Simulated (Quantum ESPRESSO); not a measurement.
# Calculated records

```
! title: Ag(100): thickness series by an ASE script
! method: plane-wave DFT, PBE, GBRV ultrasoft pseudopotentials (and 1 further level or step)
! program: Quantum ESPRESSO 7.5
! settings of one run: cutoff 40 Ry, smearing, Marzari-Vanderbilt smearing, smearing width 0.02 Ry, SCF threshold 1.00e-7, metal on, maxstep 100, builder fcc100, a 4.09, (3, 4, 5, 6, 7, 8) layers, vacuum 7.5, k 10, k2 10, gbrv-pbe-1.5 potentials, 10×10×1 k-mesh, assume isolated esm, esm bc bc1
! cost: 2 runs, 31 min in all on 4 MPI ranks of Arm Neoverse V2, shared host (the runs of this entry)
! notes: The slabs are cut from the bulk at the tabulated lattice constant and not relaxed; the surface energy comes from a straight line through the energies of all but the thinnest slab.
! work function of the thickest slab, PBE, GBRV ultrasoft: 4.27 eV
! unrelaxed surface energy, PBE, GBRV ultrasoft: 0.77 J/m²
! work function of the thickest slab, PBE, SSSP efficiency: 4.24 eV
! unrelaxed surface energy, PBE, SSSP efficiency: 0.78 J/m²
CELL_PARAMETERS angstrom
2.89207 0.00000 0.00000
0.00000 2.89207 0.00000
0.00000 0.00000 29.31500
ATOMIC_POSITIONS crystal
Ag 0.50000 0.50000 0.25584
Ag 0.00000 0.00000 0.32560
Ag 0.50000 0.50000 0.39536
Ag 0.00000 0.00000 0.46512
Ag 0.50000 0.50000 0.53488
Ag 0.00000 0.00000 0.60464
Ag 0.50000 0.50000 0.67440
Ag 0.00000 0.00000 0.74416
```

[Logs are printed without paths, hosts, clocks, repeated set-up lines and the standing remarks that a program may print on its own settings, such as how far it seeks lower states.]

[Hosts, paths, dates, database ids (printed as entryN), source tags and the programs' standing remarks are cut or masked in the printed files.]

[Maps of the electrostatic potential energy from the unnamed code leave out the sawtooth potential of an applied field or a dipole correction, so their vacuum need not be flat; planar profiles and work functions include it.]
